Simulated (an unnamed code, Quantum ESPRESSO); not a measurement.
# STM maps of 1T-PdS2, 1 layer, part 3 of 4

Wanted: constant-height and constant-current maps of 1T-PdS2, 1 layer.

Quantum ESPRESSO 7.5; plane-wave DFT, PBE, GBRV ultrasoft pseudopotentials; geometry and cross-check by the unnamed code with PAW datasets.

So far. Step 2 (Relaxation with the unnamed code): The relaxation lowers the energy by 88 meV an atom. Step 4 (Electrostatic potential): The vacuum is flat to 0.1 meV/Å, so its level is well defined. Inside the slab the curve depends on the local part of the pseudopotentials; only the vacuum level has a meaning of its own.

## 6. Image for the window -1 to 0 eV

Level of this step: Tersoff-Hamann image from the integrated local DOS; plane-wave DFT, PBE, GBRV ultrasoft pseudopotentials (Quantum ESPRESSO).

plot_num = 10 sums |ψ|² between emin and emax. In the Tersoff-Hamann picture the current is taken as proportional to this sum, best at low bias; filled states show at negative sample bias.

The input, ildos0.in:

```
&inputpp
  prefix = 'nscf'
  outdir = './out'
  filplot = 'ildos0.dat'
  plot_num = 10
  emin = -2.5225
  emax = -1.5225
/
```

Command:

```sh
> OMP_NUM_THREADS=1 mpirun -n 2 pp.x -in ildos0.in > ildos0.out
```

Output:

```text
[banner, memory and clock lines left out]
Program POST-PROC v.7.5 starts

          URL

     ./out/nscf.save/

     IMPORTANT: XC functional enforced from input :
     Exchange-correlation= PBE
                           (   1   4   3   4   0   0   0)
     Any further DFT definition will be discarded
     Please, verify this is what you really want

     negative rho (up, down):  8.427E-02 0.000E+00

     Calling punch_plot, plot_num =  10
     Writing data to file  ildos0.dat
     Message from routine chdens:
     namelist plot not found or invalid, exiting
```

This step gave:

- corrugation, -1 to 0 eV, current set at 2.5 Å: 0.5696 Å
- corrugation, -1 to 0 eV, current set at 3.5 Å: 0.2258 Å
- decay constant κ of the states from -1 to 0 eV (the density falls as exp(−2κz)): 1.308 Å⁻¹

Window -1 to 0 eV. The planar mean of the window's density by height over the top atom:

```tsv
height over the top atom (Å)	planar mean of the window's density (e/Å³)
1.50	0.00408
1.70	0.00246
1.90	0.00149
2.10	9.0e-4
2.30	5.4e-4
2.50	3.2e-4
2.70	1.9e-4
2.90	1.2e-4
3.10	6.9e-5
3.30	4.1e-5
3.50	2.4e-5
3.70	1.4e-5
3.90	8.4e-6
4.10	4.9e-6
4.30	2.9e-6
4.50	1.7e-6
4.70	9.7e-7
4.90	5.6e-7
```

Density over a1 and a2. Window -1 to 0 eV about the Fermi level; constant height, 2.5 Å over the top atom.

Ten even steps from '_' (1.76 × 1e-4 e/Å³) to '@' (6.48 × 1e-4 e/Å³), each cell a mean:
```
__________....::::----========++++======----::::......__________
________....::::--====++++++****++++++====----::::....__________
____....::::--====++******######****++++====--::::....__________
__....::----==++****####%%%%%%####****++====--::::....__________
....::--====++**####%%%%@@@@%%%%####**++====--::......________..
::::--==++++**##%%%%@@@@@@@@@@%%####**++==--::::......______....
::--====++**##%%@@@@@@@@@@@@@@%%##**++++==--::::......__......::
----==++**##%%%%@@@@@@@@@@@@%%####**++==--::::................::
--==++****##%%@@@@@@@@@@@@%%####**++==----::................::::
--==++**####%%%%%%@@%%%%%%##****++==----::................::::--
====++****####%%%%%%######**++++==--::::........____......::::--
====++++******####******++++==----::::......________......::::--
--====++++++++++++++++======--::::::......__________......::::--
----==================----::::::......______________......::::::
::------------------::::::::........________________........::::
::::::::::::::::::::::..........____________________..........::
................................__________________..............
................................................................
______________________................................__________
__________________............::::::::::::............__________
________________......::::::::::------::::::::........__________
______________....::::::------------------::::::......__________
```
Columns: a1 from 0 to 0.969; rows upwards: a2 from 0 to 0.969.

Tip height over the top atom over a1 and a2. Window -1 to 0 eV about the Fermi level; constant current, set by the mean density at 2.5 Å.

Ten even steps from '_' (2.16 Å) to '@' (2.73 Å), each cell a mean:
```
____....::--====++++****##############******++++==----::..______
__..::::--==++++****######%%%%%%%%########**++++==----::..______
..::--====++****####%%%%%%%%%%%%%%%%%%####****++==----::........
::--==++++**####%%%%%%@@@@@@@@@@%%%%%%####****++==----::......::
--==++****####%%%%@@@@@@@@@@@@@@@@%%%%####****++==--::::::::::--
==++****##%%%%%%@@@@@@@@@@@@@@@@@@%%%%####**++++==--::::::::----
++****##%%%%@@@@@@@@@@@@@@@@@@@@@@%%%%##****++==----::::::----==
++**####%%%%@@@@@@@@@@@@@@@@@@@@%%%%####**++====----::::----==++
**####%%%%@@@@@@@@@@@@@@@@@@@@%%%%####**++++==----::::----====++
**####%%%%@@@@@@@@@@@@@@@@%%%%%%####**++++==----::::------==++**
**####%%%%%%@@@@@@@@@@%%%%%%####****++++==----::::::----====++**
**####%%%%%%%%%%%%%%%%%%######****++====----::::::::----====++**
****######%%%%%%%%########****++++==----::::::::::::----====++**
******############********++++====----::::::..::::::----====++++
++++****************++++++====----::::::::....::::::----======++
==++++++++++++++++========------::::::::::::::::::::------======
================------------::::::::::::::::::::::::::----------
------------------::::::::::--------------------::::::::::::::--
::::::::::::::::::::::--------------====------------::::::::::::
..............::::::------====================------::::::......
________....::::----====++++++++++++++++++++======--::::....____
________..::::--====++++++****************++++====----::....____
```
Columns: a1 from 0 to 0.969; rows upwards: a2 from 0 to 0.969.

Density over a1 and a2. Window -1 to 0 eV about the Fermi level; constant height, 3.5 Å over the top atom.

Ten even steps from '0' (1.89 × 1e-5 e/Å³) to '9' (3.41 × 1e-5 e/Å³), each cell a mean:
```
00000112233445555554433221100000
00011223345566666655433221100000
00112234556777777665443221100000
11223345667888887766543221100000
12334566788999988766543221100001
23345667889999988765433221100111
33456778999999987765433221101122
34567789999999887655432211111123
44567789999998776554332111111223
45567788888887765443322111112233
45567788888876554332221111112233
45566677766665443222111111112223
44555666665554432221111111112233
34444444444433322111111111112233
33333333333322221111111111112223
22222222222211111111111111111122
11221212111111111111111111111111
11111111111111111111111111111111
00000000101111222222222111100100
00000000111112222222222111100000
00000000112223333333332221100000
00000011122334444444333221100000
```
Columns: a1 from 0 to 0.969; rows upwards: a2 from 0 to 0.969.

Tip height over the top atom over a1 and a2. Window -1 to 0 eV about the Fermi level; constant current, set by the mean density at 3.5 Å.

Ten even steps from '0' (3.39 Å) to '9' (3.61 Å), each cell a mean:
```
00011223445566666666554432211000
01122344556677777766654433211000
11233455677788888777654333211111
22344567788889988877654432211111
33445678889999998877654433211112
34556788899999988877654332221223
45567789999999998776554332212233
55677899999999988766543322222234
56678899999999887765543322223345
56678899999988876655443221223445
66678888888887766544332222233345
56677788887776654443222222223445
56667777777665544332222222233345
55566666655555443221121212223445
44555555544443332222211222233334
34443344433333222222222222223333
33333333332222222221122222222223
22222222222222222222222222222222
11111111112222333333333222211111
00001111122233343343343322221111
00001112223344444444443332211100
00001122334455555555544333211000
```
Columns: a1 from 0 to 0.969; rows upwards: a2 from 0 to 0.969.

Density of the states in the window in the ca plane at fractional y = 0.000, with atoms of Pd within 0.2 Å of it.

Ten even steps from '0' (0.00 Å⁻³) to '9' (0.12 Å⁻³), each cell a mean:
```
00000000000000000000388610000000000000000000
00000000000000000001123110000000000000000000
00000000000000000112100122100000000000000000
00000000000000000122200122210000000000000000
00000000000000000122100122210000000000000000
00000000000000000011111111100000000000000000
00000000000000000000157210000000000000000000
00000000000000000000583920000000000000000000
```
Columns run along c (18.2 Å), rows up along a (3.5 Å). Atoms in or near the plane, at fractional coordinates: Pd at (0.50, 0.00).

Shared out to the nearest atoms, the density of the states in the window (by size) has 82 % on S; its largest share on one atom is 41 % (S3), and it takes 2 of the 3 atoms to pass 80 %.

## 7. Image for the window 0 to 1 eV

The input, ildos1.in:

```
&inputpp
  prefix = 'nscf'
  outdir = './out'
  filplot = 'ildos1.dat'
  plot_num = 10
  emin = -1.5225
  emax = -0.5225
/
```

Command:

```sh
> OMP_NUM_THREADS=1 mpirun -n 2 pp.x -in ildos1.in > ildos1.out
```

Read from the output:

```
corrugation, 0 to 1 eV, current set at 2.5 Å                                   : 0.3051 Å
corrugation, 0 to 1 eV, current set at 3.5 Å                                   : 0.1689 Å
decay constant κ of the states from 0 to 1 eV (the density falls as exp(−2κz)) : 1.231 Å⁻¹
```

Window 0 to 1 eV. The planar mean of the window's density by height over the top atom:

```tsv
height over the top atom (Å)	planar mean of the window's density (e/Å³)
1.50	0.00300
1.70	0.00191
1.90	0.00121
2.10	7.6e-4
2.30	4.8e-4
2.50	3.0e-4
2.70	1.8e-4
2.90	1.1e-4
3.10	6.9e-5
3.30	4.2e-5
3.50	2.6e-5
3.70	1.6e-5
3.90	9.5e-6
4.10	5.7e-6
4.30	3.5e-6
4.50	2.1e-6
4.70	1.3e-6
4.90	7.8e-7
```

Density over a1 and a2. Window 0 to 1 eV about the Fermi level; constant height, 2.5 Å over the top atom.

Values in units of 1e-4 e/Å³, 12 rows by 16 columns, each cell a mean:
```
2.1 2.2 2.4 2.7 2.9 3.2 3.4 3.5 3.4 3.3 3.1 2.8 2.5 2.3 2.1 2.0
2.3 2.5 2.7 3.0 3.3 3.5 3.6 3.7 3.6 3.4 3.1 2.8 2.5 2.3 2.2 2.2
2.6 2.8 3.1 3.4 3.6 3.8 3.8 3.8 3.6 3.4 3.1 2.8 2.6 2.4 2.4 2.4
2.9 3.2 3.4 3.7 3.8 3.9 3.9 3.8 3.6 3.3 3.1 2.8 2.7 2.6 2.6 2.7
3.2 3.4 3.6 3.8 3.9 3.9 3.8 3.7 3.5 3.3 3.0 2.9 2.8 2.7 2.8 3.0
3.3 3.5 3.6 3.7 3.7 3.7 3.6 3.5 3.3 3.2 3.0 2.9 2.8 2.9 3.0 3.2
3.3 3.4 3.4 3.5 3.5 3.4 3.3 3.2 3.1 3.0 2.9 2.9 2.9 3.0 3.1 3.2
3.1 3.1 3.1 3.1 3.1 3.1 3.0 3.0 3.0 2.9 2.9 2.9 2.9 2.9 3.0 3.0
2.7 2.7 2.7 2.7 2.7 2.8 2.8 2.9 2.9 2.9 2.9 2.9 2.9 2.8 2.8 2.8
2.4 2.4 2.4 2.4 2.5 2.6 2.7 2.8 2.9 2.9 2.9 2.9 2.8 2.7 2.6 2.5
2.1 2.1 2.2 2.3 2.5 2.7 2.8 3.0 3.0 3.1 3.0 2.9 2.7 2.5 2.3 2.2
2.0 2.1 2.2 2.4 2.6 2.9 3.1 3.2 3.2 3.2 3.0 2.8 2.6 2.4 2.2 2.1
```
Columns: a1 from 0 to 0.969; rows upwards: a2 from 0 to 0.969.

Tip height over the top atom over a1 and a2. Window 0 to 1 eV about the Fermi level; constant current, set by the mean density at 2.5 Å.

Ten even steps from '0' (2.31 Å) to '9' (2.61 Å), each cell a mean:
```
00012344566778888877766543221000
01123445677788888887766543221000
12334566788889998887765543221111
23445677888999999887765543322222
44566778899999999887766544332233
55667888999999999887766544333344
66778899999999999887766554444455
67788999999999998887766555445556
77888999999999998877666555555666
78889999999999888777666555556667
78888999999988887776666555566677
77888888888888777766666666666777
77778888887777776666666666666677
67777777777766666666666666666666
66666666666666666666656666666666
55555555555555555666666665555555
44444444444555555666666655555444
33222333344455556666666555544433
21112223334455666666666555443322
10011122334556666666666554432211
00001123345566777777666554322100
00001233455667777777766544321100
```
Columns: a1 from 0 to 0.969; rows upwards: a2 from 0 to 0.969.

Density over a1 and a2. Window 0 to 1 eV about the Fermi level; constant height, 3.5 Å over the top atom.

Values in units of 1e-5 e/Å³, 12 rows by 16 columns, each cell a mean:
```
2.2 2.2 2.3 2.5 2.6 2.7 2.7 2.8 2.7 2.7 2.6 2.6 2.4 2.3 2.3 2.1
2.3 2.4 2.4 2.6 2.7 2.8 2.8 2.9 2.8 2.7 2.6 2.4 2.4 2.3 2.3 2.2
2.5 2.5 2.6 2.7 2.8 2.9 2.8 2.9 2.8 2.7 2.7 2.6 2.4 2.4 2.3 2.3
2.6 2.6 2.8 2.8 2.9 3.0 2.9 2.9 2.8 2.7 2.6 2.6 2.5 2.4 2.4 2.5
2.7 2.7 2.8 2.9 2.9 2.9 2.8 2.9 2.7 2.7 2.6 2.6 2.5 2.6 2.5 2.6
2.7 2.8 2.8 2.9 2.8 2.9 2.8 2.8 2.7 2.6 2.6 2.5 2.6 2.6 2.6 2.6
2.8 2.7 2.8 2.7 2.8 2.8 2.7 2.7 2.7 2.6 2.6 2.6 2.6 2.6 2.7 2.6
2.6 2.6 2.6 2.7 2.6 2.6 2.6 2.6 2.7 2.6 2.6 2.6 2.6 2.6 2.6 2.6
2.5 2.5 2.4 2.5 2.5 2.5 2.5 2.5 2.6 2.6 2.6 2.6 2.6 2.5 2.5 2.5
2.4 2.3 2.3 2.4 2.4 2.5 2.6 2.5 2.6 2.6 2.7 2.5 2.6 2.5 2.5 2.4
2.2 2.3 2.2 2.3 2.4 2.5 2.6 2.6 2.7 2.7 2.6 2.6 2.5 2.4 2.3 2.3
2.2 2.2 2.2 2.4 2.4 2.5 2.6 2.7 2.7 2.7 2.6 2.5 2.4 2.3 2.3 2.2
```
Columns: a1 from 0 to 0.969; rows upwards: a2 from 0 to 0.969.

Tip height over the top atom over a1 and a2. Window 0 to 1 eV about the Fermi level; constant current, set by the mean density at 3.5 Å.

Values in Å, 12 rows by 16 columns, each cell a mean:
```
3.43 3.45 3.45 3.48 3.50 3.52 3.52 3.53 3.52 3.52 3.50 3.50 3.47 3.45 3.44 3.43
3.45 3.46 3.47 3.51 3.52 3.53 3.54 3.54 3.53 3.52 3.51 3.48 3.47 3.45 3.45 3.44
3.48 3.49 3.51 3.52 3.54 3.54 3.55 3.54 3.54 3.52 3.51 3.50 3.47 3.46 3.46 3.45
3.50 3.51 3.52 3.54 3.54 3.55 3.55 3.54 3.53 3.52 3.50 3.50 3.49 3.47 3.48 3.49
3.52 3.52 3.54 3.55 3.55 3.55 3.54 3.55 3.52 3.52 3.51 3.50 3.49 3.49 3.49 3.51
3.52 3.53 3.54 3.54 3.53 3.54 3.54 3.53 3.52 3.51 3.51 3.49 3.50 3.50 3.51 3.51
3.53 3.52 3.52 3.53 3.53 3.52 3.52 3.52 3.51 3.51 3.51 3.50 3.51 3.50 3.52 3.51
3.51 3.50 3.51 3.51 3.50 3.51 3.51 3.50 3.51 3.51 3.51 3.51 3.51 3.51 3.51 3.51
3.49 3.48 3.47 3.48 3.49 3.49 3.50 3.49 3.51 3.50 3.51 3.50 3.50 3.49 3.49 3.49
3.46 3.45 3.45 3.47 3.47 3.48 3.50 3.49 3.50 3.51 3.51 3.49 3.50 3.49 3.48 3.46
3.43 3.44 3.44 3.45 3.47 3.49 3.50 3.50 3.52 3.51 3.51 3.50 3.49 3.47 3.45 3.45
3.43 3.43 3.44 3.46 3.48 3.49 3.51 3.52 3.52 3.51 3.50 3.49 3.48 3.45 3.44 3.43
```
Columns: a1 from 0 to 0.969; rows upwards: a2 from 0 to 0.969.

## 8. States from -0.3 to 0 eV

The input, ildos2.in:

```
&inputpp
  prefix = 'nscf'
  outdir = './out'
  filplot = 'ildos2.dat'
  plot_num = 10
  emin = -1.8225
  emax = -1.5225
/
```

Command:

```sh
> OMP_NUM_THREADS=1 mpirun -n 2 pp.x -in ildos2.in > ildos2.out
```

Window -0.3 to 0 eV. The planar mean of the window's density stays at 0 e/Å³ for height over the top atom from 1.5 to 4.9 Å.

The density is 0 e/Å³ all over the map of a1 and a2.

## 9. Image for the window 0 to 2.2 eV

The input, ildos3.in:

```
&inputpp
  prefix = 'nscf'
  outdir = './out'
  filplot = 'ildos3.dat'
  plot_num = 10
  emin = -1.5225
  emax = 0.6775
/
```

Command:

```sh
> OMP_NUM_THREADS=1 mpirun -n 2 pp.x -in ildos3.in > ildos3.out
```

This step gave:

| Quantity | Value |
| --- | --- |
| corrugation, 0 to 2.2 eV, current set at 2.5 Å | 0.4206 Å |
| corrugation, 0 to 2.2 eV, current set at 3.5 Å | 0.2544 Å |
| decay constant κ of the states from 0 to 2.2 eV (the density falls as exp(−2κz)) | 1.273 Å⁻¹ |

Window 0 to 2.2 eV. The planar mean of the window's density by height over the top atom:

```tsv
height over the top atom (Å)	planar mean of the window's density (e/Å³)
1.50	0.00770
1.70	0.00468
1.90	0.00284
2.10	0.00172
2.30	0.00104
2.50	6.3e-4
2.70	3.8e-4
2.90	2.3e-4
3.10	1.4e-4
3.30	8.4e-5
3.50	5.0e-5
3.70	3.0e-5
3.90	1.8e-5
4.10	1.1e-5
4.30	6.4e-6
4.50	3.9e-6
4.70	2.4e-6
4.90	1.4e-6
```

Tip height over the top atom over a1 and a2. Window 0 to 2.2 eV about the Fermi level; constant current, set by the mean density at 2.5 Å.

Ten even steps from '0' (2.27 Å) to '9' (2.69 Å), each cell a mean:
```
00012234556667777776655443221000
01123445667777787777665443211000
12234556778888888877765543221101
23345667788899998887765543221111
34456778899999999887765443221122
45567788999999999887665433222223
55677889999999998877655432222234
56778899999999998876654332222344
66788899999999988766544322223345
67788899999998887665433222223455
67788899999888776654332222233455
66778888888877665543322112233455
66777777777766554432211112233455
56666776666655443322111112233445
55556666555544332211111112233444
44445544444333222111111112223334
33333333333322222111112222222333
22222222222222222222222222222222
11111112222223333333333322222221
00001111222333444444443332221111
00000112233444555555544433221100
00001123344555666665555433221000
```
Columns: a1 from 0 to 0.969; rows upwards: a2 from 0 to 0.969.

[end of part 3 of 4]

[Logs are printed without paths, hosts, clocks, repeated set-up lines and the standing remarks that a program may print on its own settings, such as how far it seeks lower states.]

[Hosts, paths, dates, database ids (printed as entryN), source tags and the programs' standing remarks are cut or masked in the printed files.]

[Maps of the electrostatic potential energy from the unnamed code leave out the sawtooth potential of an applied field or a dipole correction, so their vacuum need not be flat; planar profiles and work functions include it.]
